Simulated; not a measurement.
Computed results, one entry a study.

## Structural relaxation of fluorite-type CdF2, an end member of the CaF2–CdF2 series (96 atoms)

The cell holds 96 atoms: 32 Cd and 64 F. Cell: a = 10.780 Å, b = 10.780 Å, c = 10.780 Å, α = 90.0°, β = 90.0°, γ = 90.0°. It derives from CdF2. fluorite-type CaF2, 2 x 2 x 2 conventional cells, 32 of 32 Ca sites given to Cd at random (x = 1.000), lattice by Vegard's rule (a = 5.39 A); every coordinate displaced by a Gaussian of 0.09 A; then relaxed.

| Property | Result |
| --- | --- |
| method | Kohn-Sham DFT, LDA, PAW (set soft_2), plane waves |
| program | unnamed code |
| settings of one run | cutoff 420 eV, 1×1×1 k-mesh, fixed occupations, threads 4, repeats 1×1×1, PAW set soft 2 |
| cost | 3 runs, 1.9 min in all on 4 threads of Arm Neoverse V2, shared host (the runs of this entry) |
| notes | One k-point samples the zone, so gaps and level spacings can miss the band edges. Only the Γ point is sampled, in a cell whose shortest periodic width is 11 Å. |
| energy change in the relaxation | -76.49 meV/atom |
| r.m.s. displacement | 0.1511 Å |
| largest displacement | 0.2914 Å |
| free energy per atom | -3235.4320 eV/atom |
| density | 6.38 g/cm³ |
| pressure | -5.739 GPa |
| r.m.s. force component | 0.00592 eV/Å |
| spacing of highest filled and lowest empty level | 2.796 eV |
| wall time of the 3 DFT runs | 1.9 min |

Relaxation lowers the energy by 76.5 meV/atom and moves atoms by 0.15 Å r.m.s.; the r.m.s. force component goes from 0.80 to 0.0059 eV/Å. By the final cutoffs 0 of 255 bonded pairs parted and 1 joined. The r.m.s. move is of the size of the random displacements put into the start (0.156 Å r.m.s. in three dimensions). First to last step the energy falls by 7.343 eV; the largest move, 0.29 Å, is that of F87.

[Hosts, paths, dates, database ids (printed as entryN), source tags and the programs' standing remarks are cut or masked in the printed files.]
